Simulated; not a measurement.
Entries from a set of simulations; values are calculated unless marked as measured.

```json
{"subject": "TiSn (model cell, started as wurtzite): relaxing the cell for a phonon run", "lattice_ang": [[4.803, 0.0, 0.0], [-2.4015, 4.1595, 0.0], [0.0, 0.0, 5.4646]], "atoms": [["Ti", 0.3333, 0.6667, 0.9375], ["Ti", 0.6667, 0.3333, 0.4375], ["Sn", 0.3333, 0.6667, 0.4375], ["Sn", 0.6667, 0.3333, 0.9375]], "method": "DFT PBE, scalar-relativistic, plane waves, PAW", "program": "unnamed code", "settings_of_one_run": "cutoff 420 eV, 12×12×8 k-mesh, Methfessel-Paxton occupations, smearing width 0.2 eV", "cost": "4 runs, 2.8 min in all on 4 threads of Arm Neoverse N1, shared host (the runs of this entry)", "notes": "The structure was built from a prototype and need not be the compound’s stable phase. The relaxed cell left the space group of the starting entry, even within 0.1 Å, so it may not be the phase that the entry, or a measurement on it, describes. Spin-orbit coupling is left out, which can matter for the heavy elements here. The starting cell was built on a prototype and not taken from a measurement, so the phase need not exist.", "results": {"space_group_after_relaxation_within_0p01_a": "P6_3/mmc", "lattice_constant_a": "4.803 Å", "lattice_constant_b": "4.803 Å", "lattice_constant_c": "5.465 Å", "volume_per_atom": "27.3 Å³"}}
```

[Logs are printed without paths, hosts, clocks, repeated set-up lines and the standing remarks that a program may print on its own settings, such as how far it seeks lower states.]

[Hosts, paths, dates, database ids (printed as entryN), source tags and the programs' standing remarks are cut or masked in the printed files.]
